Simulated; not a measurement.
Records of electronic-structure calculations.

## Surface bands of Ca(110), 15 layers

The cell holds 15 atoms: 15 Ca. Its edges and angles: a = 5.580 Å, b = 3.946 Å, c = 45.620 Å, α = 90.0°, β = 90.0°, γ = 90.0°. Vacuum lies along c.

```yaml
method: plane-wave DFT, PBE, built-in PAW (and 1 further level or step)
program: unnamed code
settings_of_one_run: cutoff 420 eV, 8×10×1 k-mesh, Fermi-Dirac occupations, smearing width 0.05 eV, surface Ca(110), 15 layers
cost: 3 runs, 26 min in all on 4 threads of Arm Neoverse V2, shared host (the runs of this entry)
notes: The program’s warnings: bands taken in, k point list ram cut and xc potential rough in thin density. The in-plane lattice is held at a typed value, so part of the relaxation answers the strain against the functional’s own lattice constant. Image-potential states are missing at this level, since the potential falls off too fast in the vacuum.
work_function: 2.80 eV
surface_weighted_level_nearest_the_fermi_level_at_y: -0.321 eV
surface_weighted_level_nearest_the_fermi_level_at_x: -0.0296 eV
```

5 levels at the symmetry points, from 3 eV under the Fermi level to 0.4 eV over it, pass the bound for weight on the outer layers; the nearest lies at -0.03 eV at X. Levels are listed where the outer two layers of both faces together hold 0.3 more of the projected weight than an even spread would give them (0.9 at most); these levels are without spin-orbit coupling; free-electron-like surface states are only partly caught by such projections, and levels that are merely confined by the slab can pass too.

[Logs are printed without paths, hosts, clocks, repeated set-up lines and the standing remarks that a program may print on its own settings, such as how far it seeks lower states.]

[Hosts, paths, dates, database ids (printed as entryN), source tags and the programs' standing remarks are cut or masked in the printed files.]

[Maps of the electrostatic potential energy from the program leave out the sawtooth potential of an applied field or a dipole correction, so their vacuum need not be flat; planar profiles and work functions include it.]
